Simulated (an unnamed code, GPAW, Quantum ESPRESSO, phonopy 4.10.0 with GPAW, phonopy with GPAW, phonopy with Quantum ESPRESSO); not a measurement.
CaTi, space group Pm-3m: vibrational modes at Γ.

Method: DFT LDA, scalar-relativistic, numerical atomic orbitals (szp(dzp)), GPAW PAW setups (phonopy 4.10.0 with GPAW 26.7.0). Run with grid guard on, szp(dzp) basis, grid spacing 0.14 Å, smearing width 0.1 eV, 12×12×12 k-mesh, 1×1×1 supercell, displacement 0.02 Å, n displaced cells 2.

No LO-TO term; unit eigenvectors of the mass-weighted matrix. The modes at Γ (shares of kinetic energy by element, %):

| mode | frequency (cm⁻¹) | symmetry | Ca % | Ti % |
| --- | --- | --- | --- | --- |
| 1 | 0.0 | T1u | 46 | 54 |
| 2 | 0.0 | T1u | 46 | 54 |
| 3 | 0.0 | T1u | 46 | 54 |
| 4 | 212.9 | T1u | 54 | 46 |
| 5 | 212.9 | T1u | 54 | 46 |
| 6 | 212.9 | T1u | 54 | 46 |

Displacements in mode 5 (212.9 cm⁻¹), the largest set to 1:
```
Ca1  0.00  0.00  1.00
Ti2  0.00  0.00 -0.84
```

Q: What are the main numbers here, and why do they look so?

2 atoms give 6 modes, of which three are translations at zero and 3 are optical. In the optical mode the centre of mass rests, so Ca takes the share M(Ti)/(M(Ca) + M(Ti)) = 54 % of the kinetic energy. The highest mode in this list at Γ, 212.9 cm⁻¹, has its largest share on Ca (54 % of the kinetic energy).

Measured cost: 34 min on 4 MPI ranks of Arm Neoverse V2, shared host (GPAW, forces on displaced supercells, LDA, CaTi, 2 atoms, k-mesh 12×12×12, basis szp(dzp), supercell 1×1×1).

[Host names and launcher messages were left out of these logs when they were recorded.]

[Logs are printed without paths, hosts, clocks, repeated set-up lines and the standing remarks that a program may print on its own settings, such as how far it seeks lower states.]

[Hosts, paths, dates, database ids (printed as entryN), source tags and the programs' standing remarks are cut or masked in the printed files.]

[This study's Quantum ESPRESSO runs used version 7.5.]
